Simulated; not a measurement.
**What other settings do to the phonons of SnAu2 (built on the sites of a database entry of HfAu2)**

Aim: a phonon run on SnAu2 (built on the sites of a database entry of HfAu2) at the usual settings, then tests of other inputs against it.

Main program and level: unnamed code; DFT PBEsol, scalar-relativistic, plane waves, PAW.

The structure was built from a prototype and need not be the compound's stable phase.

**1. Set-up**

It takes space group I4/mmm (No. 139, tetragonal). Conventional cell: a = 3.712 Å, b = 3.712 Å, c = 8.448 Å, α = 90.00°, β = 90.00°, γ = 90.00°. Nearest to Sn lie 10 Au at 2.80 to 2.98 Å. Nearest to Au lie 5 Sn at 2.80 to 2.98 Å and 5 Au at 2.84 to 2.97 Å. Farther neighbours are not listed.

As a file:

```cif
data_structure
_symmetry_space_group_name_H-M 'I4/mmm'
_symmetry_Int_Tables_number 139
_cell_length_a 3.7115
_cell_length_b 3.7115
_cell_length_c 8.4475
_cell_angle_alpha 90.000
_cell_angle_beta 90.000
_cell_angle_gamma 90.000
_cell_volume 116.37
loop_
_atom_site_label
_atom_site_type_symbol
_atom_site_symmetry_multiplicity
_atom_site_Wyckoff_symbol
_atom_site_fract_x
_atom_site_fract_y
_atom_site_fract_z
_atom_site_occupancy
Sn1 Sn 2 a 0.00000 0.00000 0.00000 1
Au1 Au 4 e 0.50000 0.50000 0.16805 1
```

**2. Zone-centre response**

The cell comes from relaxations at this level that are not shown. The zone centre comes first: it holds the modes that light can see, as far as symmetry allows. No field response is asked, since the mesh shows no gap.

File input.yaml:

```yaml
crystal:
  lattice:
    - [-1.8557664721, 1.8557664721, 4.2237681773]
    - [1.8557664721, -1.8557664721, 4.2237681773]
    - [1.8557664721, 1.8557664721, -4.2237681773]
  atoms:
    - { symbol: Sn, position: [0.0, 0.0, 0.0] }
    - { symbol: Au, position: [0.6680494542, 0.6680494542, 0.0] }
    - { symbol: Au, position: [0.3319505458, 0.3319505458, 0.0] }
kpoints:
  mp_grid: { grid: [16, 16, 16] }
hamiltonian:
  xc: pbesol
scf:
  occupations: { method: methfessel_paxton, width: 0.2 }
output:
  eigenvalues: true
phonons:
  method: dfpt
```

Started as:

```sh
$ dft run input.yaml --threads 8 --pin off --max-ram 14336MiB --backend cpu --events-out ev --progress --plain --runs-dir out
```

Numbers of over 12 decimals in the logs are rounded to 6 here.

The log of the run:

```text
zone centre: on kpoints.mp_grid the ground state, and the responses unless they are solved on pairs of k-points, stand on 621 of the mesh's 4096 k-points, reduced under 4 symmetry operations, with k and −k counted as one. Each operation leaves every solved displacement unchanged or reverses it
Engine: dft, x86_64-unknown-linux-gnu
Pseudopotentials: kind: paw
Pseudopotential: Sn, paw, valence charge 14, recommended cutoff 420 eV (normal), Sn.paw
Pseudopotential: Au, paw, valence charge 19, recommended cutoff 420 eV (normal), Au.paw
Functional definition: PBEsol
  exchange = pbesol_x
  correlation = pbesol_c
Crystal: 3 atoms, lattice volume = 58.184 Å³
Basis set: ecut = 420 eV, 1147 PW (Γ), exchange–correlation on 72×72×72 points (8 copies of the dense FFT grid, shifted against one another)
Bands: 32, of which v1, the nominal top of the filled ones, is band 26 counted from 1 (25 counted from 0)
Symmetry: 16 space group operations
k-points: 621 of 4096 (irreducible under 4 space group operations, time reversal used)
Non-local potential: Sn, projectors of the file, l = 0: 2, l = 1: 2, l = 2: 2, l = 3: 2
Non-local potential: Au, projectors of the file, l = 0: 3, l = 1: 2, l = 2: 2, l = 3: 1
PAW form: soft (Blöchl's): semilocal exchange-correlation on the pseudo side does not see the compensation charge
PAW frozen core: Sn, regenerated for the run's functional, and the local potential with it (the file was generated under x = pbe(κ = 0.804, μ = 0.219515), c = pbe(β = 0.066725))
PAW frozen core: Au, regenerated for the run's functional, and the local potential with it (the file was generated under x = pbe(κ = 0.804, μ = 0.219515), c = pbe(β = 0.066725))
PAW one-centre angular grid: Sn, 590 points (default); XC on 64 Gauss nodes
PAW one-centre angular grid: Au, 590 points (default); XC on 64 Gauss nodes
Initial density: superposition of atomic densities (neutral atoms: chi_scale 0, normalization atom), corrected by the library's trained network
Initial wavefunctions: pseudopotential atomic-orbital guess
Functional: x = pbesol(κ = 0.804, μ = 0.123457), c = pbesol(β = 0.046)
SCF iter   1: F=—  HF=-31964.303756 eV  |F-HF|=—  |Δ(HF+E_count)|=         —  Δρ=4.64e-3  dr2=1.09e-2  ethr=1.77e-3  ⟨swp⟩=5.9  Hψ=75555  notcnv=0  defer=4
preconditioner: auto → Kerker (q_TF=auto, 2.678 Å⁻¹)  [metal: Δε(μ)=0.005 eV  Ē_g=14.451 eV  σ=0.200 eV  W_gap=0.02  n_scr=14 (ndim 8)  ℏωp=29.2 eV  f_vac=0.000  D(μ)=0.76/eV (n_scr^D=2)]
SCF iter   2: F=—  HF=-31964.300454 eV  |F-HF|=—  |Δ(HF+E_count)|=   3.30e-3  S|Δr|=    0.00e0  Δρ=2.02e-3  dr2=2.10e-3  ethr=2.09e-5  ⟨swp⟩=2.0  Hψ=32031  notcnv=0  defer=4
SCF iter   3: F=—  HF=-31964.299875 eV  |F-HF|=—  |Δ(HF+E_count)|=   5.79e-4  S|Δr|=    0.00e0  Δρ=5.60e-4  dr2=2.92e-4  ethr=4.04e-6  ⟨swp⟩=2.2  Hψ=27795  notcnv=0  defer=4
SCF iter   4: F=—  HF=-31964.299786 eV  |F-HF|=—  |Δ(HF+E_count)|=   8.87e-5  S|Δr|=    0.00e0  Δρ=1.30e-4  dr2=2.09e-5  ethr=5.62e-7  ⟨swp⟩=2.2  Hψ=28636  notcnv=0  defer=4
SCF iter   5: F=—  HF=-31964.299779 eV  |F-HF|=—  |Δ(HF+E_count)|=   6.96e-6  S|Δr|=    0.00e0  Δρ=4.11e-5  dr2=8.93e-7  ethr=4.02e-8  ⟨swp⟩=2.0  Hψ=26839  notcnv=0  defer=4
SCF iter   6: F=—  HF=-31964.299779 eV  |F-HF|=—  |Δ(HF+E_count)|=   2.54e-7  S|Δr|=    0.00e0  Δρ=1.03e-5  dr2=5.73e-8  ethr=1.72e-9  ⟨swp⟩=2.0  Hψ=30326  notcnv=0  defer=4
SCF iter   7: F=—  HF=-31964.299779 eV  |F-HF|=—  |Δ(HF+E_count)|=   1.18e-8  S|Δr|=    0.00e0  Δρ=3.80e-6  dr2=7.50e-9  ethr=1.10e-10  ⟨swp⟩=2.0  Hψ=29912  notcnv=0  defer=4
SCF iter   8: F=—  HF=-31964.299779 eV  |F-HF|=—  |Δ(HF+E_count)|=  2.69e-10  S|Δr|=    0.00e0  Δρ=5.27e-7  dr2=1.68e-10  ethr=1.44e-11  ⟨swp⟩=2.0  Hψ=30354  notcnv=0  defer=4
SCF iter   9: F=—  HF=-31964.299779 eV  |F-HF|=—  |Δ(HF+E_count)|=  3.64e-12  S|Δr|=    0.00e0  Δρ=1.47e-7  dr2=1.48e-11  ethr=1.00e-12  ⟨swp⟩=1.0  Hψ=19153  notcnv=0  defer=4
SCF iter  10: F=-31964.299779 eV  HF=-31964.299779 eV  |F-HF|=3.64e-12  |Δ(HF+E_count)|=  3.64e-12  S|Δr|=    0.00e0  Δρ=3.42e-8  dr2=5.79e-13  ethr=1.00e-12  ⟨swp⟩=9.4  Hψ=98817  notcnv=0
SCF 1 converged in 10 iterations: F = -31964.299779 eV  dr2 = 5.79e-13
  greatest PAW one-centre occupation: 1.001 electrons in one spin orbital (limit 2), on the Au atom at site 2 (counted from 0), in its partial waves of l = 0
DFPT response loops at Γ: preconditioner auto → Kerker (q_TF=auto, 2.678 Å⁻¹) (partly filled bands, converged f_vac=0.000); β = 1.00, the filter's whole step (`scf.mixing.beta` (0.50) is not read by the response loops under this deck's `scf.mixing.preconditioner`; to damp them name `kerker` or `kerker_dos`, under which they read `scf.mixing.beta`, and type it under 1.00, their step now; both keys bind the ground state too); Broyden in place of MSR1
SCF converged after 10 iterations
Stability not checked: this state was not tested for a lower state beside it, because cold or Methfessel-Paxton smearing, or corrected tetrahedra, fill the levels in a way that the test cannot read (fill_not_monotonic; see scf.lower_state_search)
Free energy (F): -31964.299779 eV
Harris-Foulkes:  -31964.299779 eV  (|F-HF|=3.64e-12)
Internal energy: -31964.300195 eV  (E = F + TS)
E sigma→0 (E₀):  -31964.299883 eV
Entropy (-TS):   0.000416 eV (0.139 meV/atom)
Fermi energy:    17.350414 eV
--- Per-component energies (eV) ---
  E_band       = -547.436706
  E_kinetic    = 1397.965893
  E_local      = -4543.841051  (includes V_loc(G=0)·N_el)
  E_nonlocal   = 123.301584
  E_hartree    = 2102.993076
  E_xc         = -833.423976
  E_vxc        = -647.530779  (∫ρ·V_xc dr)
  E_paw        = -23197.154489  (= ΣΔE_a)
  E_vpaw       = -1083.321237  (= ΣTr[D̂ρ^β])
  E_aug_tail   = 0.002793  (compensation charges beyond the density's cutoff)
  E_ewald      = -7015.047823
  E_core_change = 0.903798  (= ΣΔE_core)
  E_smearing   = 0.000416  (= −TS)
  E_closure    = -0.000000  (closes the sum)
  Σ components = -31964.299779   (vs F -31964.299779, Δ=0.00e0)
--- Band table (eV; the first three rows and the last of 621) ---
  k-point 0: bands = [... 22 lower, 13.2802, 14.1873, 16.8286, 18.9354, 21.2167, 21.2167, 21.2551, 22.4570, ... 2 higher]
  k-point 1: bands = [... 22 lower, 13.3379, 14.2144, 16.9831, 18.9987, 19.8002, 20.9527, 21.1803, 22.7313, ... 2 higher]
  k-point 2: bands = [... 22 lower, 13.4578, 14.2777, 17.3498, 18.5700, 19.1589, 19.9900, 20.3874, 22.1440, ... 2 higher]
  k-point 620: bands = [... 22 lower, 13.7422, 14.0693, 14.1310, 17.8853, 17.8853, 20.3508, 24.8031, 25.1999, ... 2 higher]
--- Phonons (Γ-DFPT): 4 representative perturbations + reference, on 621 of 4096 k-points (Σ response iterations 12) ---
  k mesh reduced under 4 symmetry operations, with k and −k counted as one. Each operation leaves every solved displacement unchanged or reverses it
  ASR residual: 7.224e-5 → 0.000e0 eV/Å²; symmetrization residual: 9.263e-6 eV/Å²
  ASR residual per site (eV/Å²): 1.33e-5 7.22e-5 7.22e-5
  Γ frequencies (cm⁻¹): 0.00 0.00 0.00 72.79 72.79 75.83 75.83 120.92 138.87
  non-analytic LO–TO correction: not included (Born effective charges unavailable; polar crystals: no LO–TO splitting at Γ)
```

It took 56 s on 8 threads of Intel Xeon Platinum 8488C (Sapphire Rapids), shared host; peak memory 3.2 GiB; 6.3 min of CPU time.

Reading the cycles: dr2 is the Hartree energy of the density residual (eV), the measure of convergence; HF is the Harris–Foulkes estimate of the energy, which meets the free energy F at convergence.

Numbers from this step:

```yaml
volume_per_atom: 19.39 Å³
gap_on_the_k_mesh: 0 eV
sum_rule_residual_before_enforcement: 7.22e-5 eV/Å²
point_group: 4/mmm
highest_optical_mode_at_the_zone_centre_no_lo_to_term: 138.9 cm⁻¹
lowest_optical_zone_centre_mode: 72.79 cm⁻¹
```

Patterns of degenerate modes are one choice out of their space. Modes at Γ, with each element's share of the kinetic energy:

```
mode  frequency (cm⁻¹)  symmetry  Sn %  Au %
   1               0.0  acoustic    23    77
   2               0.0  acoustic    23    77
   3               0.0  acoustic    23    77
   4              72.8        Eu    77    23
   5              72.8        Eu    77    23
   6              75.8        Eg     0   100
   7              75.8        Eg     0   100
   8             120.9       A1g     0   100
   9             138.9       A2u    77    23
```

Displacements in mode 4 (72.8 cm⁻¹), the largest set to 1:
```
Sn1  0.00  1.00  0.00
Au2  0.00 -0.30  0.00
Au3  0.00 -0.30  0.00
```

Displacements in mode 7 (75.8 cm⁻¹), the largest set to 1:
```
Sn1  0.00  0.00  0.00
Au2  0.07  1.00  0.00
Au3 -0.07 -1.00  0.00
```

Before it was imposed, the acoustic sum rule was missed by 7.2e-5 eV/Å². Small misses are needed for a sound result but don't prove that mesh and cutoff are converged. The lowest optical mode is real, 72.8 cm⁻¹.

**3. Phonons on a q mesh**

Stability and thermal properties need the whole zone. Linear response on a 2×2×2 q mesh gives force constants as far as a supercell of that size would.

Edit input.yaml of step 2 so:

```diff
@@ -19 +19,10 @@
   method: dfpt
+  qmesh: [2, 2, 2]
+  temperatures: { t_max: 1000, t_step: 50 }
+  qpath:
+    path:
+      - [[0.0, 0.0, 0.0], [0.0, 0.0, 0.5], [0.25, 0.25, 0.25], [0.0, 0.5, 0.0], [0.0, 0.0, 0.0], [0.5, 0.5, -0.5], [0.29825991, 0.70174009, -0.29825991]]
+      - [[-0.29825991, 0.29825991, 0.29825991], [0.0, 0.0, 0.0]]
+      - [[0.0, 0.0, 0.5], [-0.09651982, 0.09651982, 0.5]]
+      - [[0.5, 0.5, -0.09651982], [0.5, 0.5, -0.5]]
+    npoints: 10
```

The log of the run:

```text
Warning: phonons: the dynamical matrix that this run interpolates holds no multipole term above the dipole-dipole one, and a site of this crystal is no centre of inversion, so its interpolated transverse optical and acoustic branches and sound speeds can stay off near Gamma, and the density of states and the thermodynamics with them. What a run solves at a wave vector of phonons.qpoints, Gamma apart, where the deck admits one, is free of this, and under fd what a larger phonons.supercell samples
[...]
Crystal: 3 atoms, lattice volume = 58.184 Å³
Basis set: ecut = 420 eV, 1147 PW (Γ), exchange–correlation on 72×72×72 points (8 copies of the dense FFT grid, shifted against one another)
Bands: 32, of which v1, the nominal top of the filled ones, is band 26 counted from 1 (25 counted from 0)
Symmetry: 16 space group operations
k-points: 349 of 4096
[...]
SCF iter   1: F=—  HF=-31964.303761 eV  |F-HF|=—  |Δ(HF+E_count)|=         —  Δρ=4.65e-3  dr2=1.09e-2  ethr=1.77e-3  ⟨swp⟩=5.9  Hψ=42477  notcnv=0  defer=3
[...]
SCF iter  10: F=-31964.299779 eV  HF=-31964.299779 eV  |F-HF|=0.00e0  |Δ(HF+E_count)|=  1.09e-11  S|Δr|=    0.00e0  Δρ=3.46e-8  dr2=5.90e-13  ethr=1.00e-12  ⟨swp⟩=9.3  Hψ=55297  notcnv=0
SCF 1 converged in 10 iterations: F = -31964.299779 eV  dr2 = 5.90e-13
[...]
iter 1 solved again at ethr=1.08e-8 eV; its pass at ethr=3.10e-3 eV (dr2=5.59e-6 eV) is discarded
SCF iter   1: F=—  HF=-31964.299781 eV  |F-HF|=—  |Δ(HF+E_count)|=         —  Δρ=5.24e-7  dr2=1.78e-10  ethr=1.08e-8  ⟨swp⟩=4.2  Hψ=78558  notcnv=0
eigensolver tolerance schedule: the retry pair's looser diagonalisation over-reported the residual by 31472.52 of it (diagonalisation noise at 0.12 of the residual, at the tolerance the schedule requests for it); recorded, not acted on — ethr = c·dr2/N_el stays at c = 1.0e-1
[...]
SCF iter   2: F=—  HF=-31964.299779 eV  |F-HF|=—  |Δ(HF+E_count)|=   1.94e-6  S|Δr|=    0.00e0  Δρ=3.56e-7  dr2=8.24e-11  ethr=1.00e-12  ⟨swp⟩=2.9  Hψ=24691  notcnv=0
[...]
SCF iter   4: F=-31964.299779 eV  HF=-31964.299779 eV  |F-HF|=3.64e-12  |Δ(HF+E_count)|=  1.09e-11  S|Δr|=    0.00e0  Δρ=1.01e-7  dr2=6.58e-12  ethr=1.00e-12  ⟨swp⟩=1.6  Hψ=25779  notcnv=0
SCF 2 converged in 4 iterations: F = -31964.299779 eV  dr2 = 6.58e-12
phonons: the bands overlap, so this run is a metal and interpolates without the dipole-dipole term. If the crystal is really an insulator or semiconductor, its LO-TO splitting is missing
NSCF: frozen V_eff on 349 k-points
WARN: eigensolver did not converge (k=344): 1 band(s) unlocked after 20 sweeps at ethr=1.77e-12 eV (storage-precision floor; scheduled 1.00e-12 eV) (lowest unlocked band 31, counted from 0; max residual 3.21e-6 eV among the unlocked bands, 3.49e-6 eV over every band; other slots of this pass that fall short are told together in one closing line; warning suppressed until the next SCF loop or pass starts)
[...]
DFPT response loops at q = (0, 0, 0) (fractional): preconditioner auto → Kerker (q_TF=auto, 2.678 Å⁻¹) (partly filled bands, converged f_vac=0.000); β = 1.00, the filter's whole step (`scf.mixing.beta` (0.50) is not read by the response loops under this deck's `scf.mixing.preconditioner`; to damp them name `kerker` or `kerker_dos`, under which they read `scf.mixing.beta`, and type it under 1.00, their step now; both keys bind the ground state too); Broyden in place of MSR1
[...]
SCF converged after 10 iterations
[...]
Free energy (F): -31964.299779 eV
[...]
Internal energy: -31964.300195 eV  (E = F + TS)
E sigma→0 (E₀):  -31964.299883 eV
Entropy (-TS):   0.000416 eV (0.139 meV/atom)
Fermi energy:    17.350414 eV
[...]
--- Band table (eV; the first three rows and the last of 349) ---
  k-point 0: bands = [... 22 lower, 13.2802, 14.1873, 16.8286, 18.9354, 21.2167, 21.2167, 21.2551, 22.4570, ... 2 higher]
  k-point 1: bands = [... 22 lower, 13.3379, 14.2144, 16.9831, 18.9987, 19.8002, 20.9527, 21.1803, 22.7313, ... 2 higher]
  k-point 2: bands = [... 22 lower, 13.4578, 14.2777, 17.3498, 18.5700, 19.1589, 19.9900, 20.3874, 22.1440, ... 2 higher]
  k-point 348: bands = [... 22 lower, 13.7422, 14.0693, 14.1310, 17.8853, 17.8853, 20.3508, 24.8031, 25.1999, ... 2 higher]
--- Phonons (Γ-DFPT): 4 representative perturbations + reference (Σ response iterations 12) ---
  ASR residual: 7.267e-5 → 0.000e0 eV/Å²; symmetrization residual: 9.207e-6 eV/Å²
  ASR residual per site (eV/Å²): 1.42e-5 7.27e-5 7.27e-5
  Γ frequencies (cm⁻¹): 0.00 0.00 0.00 72.79 72.79 75.83 75.83 120.92 138.87
--- Phonons (arbitrary-q DFPT): 4 irreducible q on the 2×2×2 mesh ---
  q = [0.0000, 0.0000, 0.0000] (star 1, of the zone-centre solve; hermiticity 2.66e-6, symmetrization 6.21e-13): -0.00 -0.00 -0.00 72.79 72.79 75.83 75.83 120.92 138.87
  q = [0.0000, 0.0000, -0.5000] (star 2, 4 solved perturbations in 3438 linear systems a pass and spin channel, the states on 1098 of 4096 k-point pairs; hermiticity 9.64e-6, symmetrization 6.32e-13): 34.75 37.40 41.17 49.87 86.44 96.37 115.75 123.08 136.66
  q = [0.0000, -0.5000, 0.0000] (star 4, 6 solved perturbations on 1098 of 4096 k-point pairs; hermiticity 6.93e-6, symmetrization 5.40e-13): 49.95 52.48 53.78 57.98 69.01 71.70 89.92 133.74 158.78
[...]
sum rule: each row above includes the acoustic sum rule's correction from the zone centre's row sums; it moved no ω² by more than (0.32 cm⁻¹)²
  mesh force constants: q→R imaginary residual 1.92e-17; ASR residual 7.267e-5 → 0.000e0 eV/Å²; symmetrization residual 1.776e-15 eV/Å²
  interpolated dispersion: 94 rows × 9 modes
  density of states and harmonic sums: on the 18×18×24 q-mesh, interpolated from the force constants of a 2×2×2 supercell (no non-analytic term)
  largest difference from the sums on the solved wave vectors: F 9.80e-2 eV, S 1.29e-4 and C_V 3.08e-5 eV/K
  zero-point energy: 0.044062 eV/cell   skipped modes (ω ≤ 0): 48, of them read as no rigid motion or as one in doubt: 45 (1.775e-2 modes/cell left out, lowest -13.72 cm⁻¹)   left out of the sums: 2.01e-3 of the cell's modes: C_V's classical limit lies that fraction below 3 k_B per atom; for a crystal, a wire or a layer, F and S can be off by more, and a phonons.interpolated_qmesh denser along its periods is the remedy for the sampling
```

Wall time 4.3 min (8 threads); peak memory 4.9 GiB.

This step gave:

```yaml
sum_rule_residual_before_enforcement: 7.27e-5 eV/Å²
lowest_frequency_on_the_path: -13.74 cm⁻¹
highest_frequency_on_the_path_or_at_a_solved_wavevector: 159.1 cm⁻¹
lowest_mode_on_the_q_mesh_acoustic_modes_at_gamma_apart: 28.83 cm⁻¹
```

Frequencies (cm⁻¹) solved at each irreducible wavevector; negative means imaginary. Frequencies by wavevector, by row:

```
q in reciprocal lattice units  star  mode 1  mode 2  mode 3  mode 4  mode 5  mode 6  mode 7  mode 8  mode 9
                        0 0 0     1       0       0       0    72.8    72.8    75.8    75.8   120.9   138.9
                     0 0 -0.5     2    34.8    37.4    41.2    49.9    86.4    96.4   115.8   123.1   136.7
                     0 -0.5 0     4      50    52.5    53.8      58      69    71.7    89.9   133.7   158.8
               -0.5 -0.5 -0.5     1    28.8    28.8    29.8    29.8    55.8   101.6   101.6   113.7   156.4
```

Symmetry leaves 4 wavevectors to solve. The lowest mode among them, the acoustic zeros apart, lies at q = (-0.5, -0.5, -0.5) and is real, 28.8 cm⁻¹. Between them the interpolated path dips to 14i cm⁻¹.

**4. Test: finite displacements in the unit cell alone**

The change under test: finite displacements in the unit cell alone. Against the base run the input also has a cap on SCF iterations.

input.yaml, the sections that differ from step 3:

```yaml
scf:
  occupations: { method: methfessel_paxton, width: 0.2 }
  max_iter: 70
phonons:
  method: fd
# crystal, kpoints, hamiltonian, output: as in step 3
```

The log of the run:

```text
Error: invalid value for `phonons.supercell`: required by the finite-displacement method on a deck with neither qmesh nor qpoints — the diagonal repeat sets the real-space truncation of the force constants; set supercell: [n1, n2, n3], or qmesh: [n1, n2, n3] to solve the wavevectors of that mesh each in its own smallest supercell, or method: dfpt for the supercell-free response
```

It took 0.02 s on 8 threads; peak memory 0.041 GiB.

The program refused the input before any cycle.

The program's message: “Error: invalid value for `phonons.supercell`: required by the finite-displacement method on a deck with neither qmesh nor qpoints — the diagonal repeat sets the real-space truncation of the force cons …”

The fault put into the input: finite displacements without a supercell.

(Part 1 of 2 ends here.)

[Logs are printed without paths, hosts, clocks, repeated set-up lines and the standing remarks that a program may print on its own settings, such as how far it seeks lower states.]

[Hosts, paths, dates, database ids (printed as entryN), source tags and the programs' standing remarks are cut or masked in the printed files.]
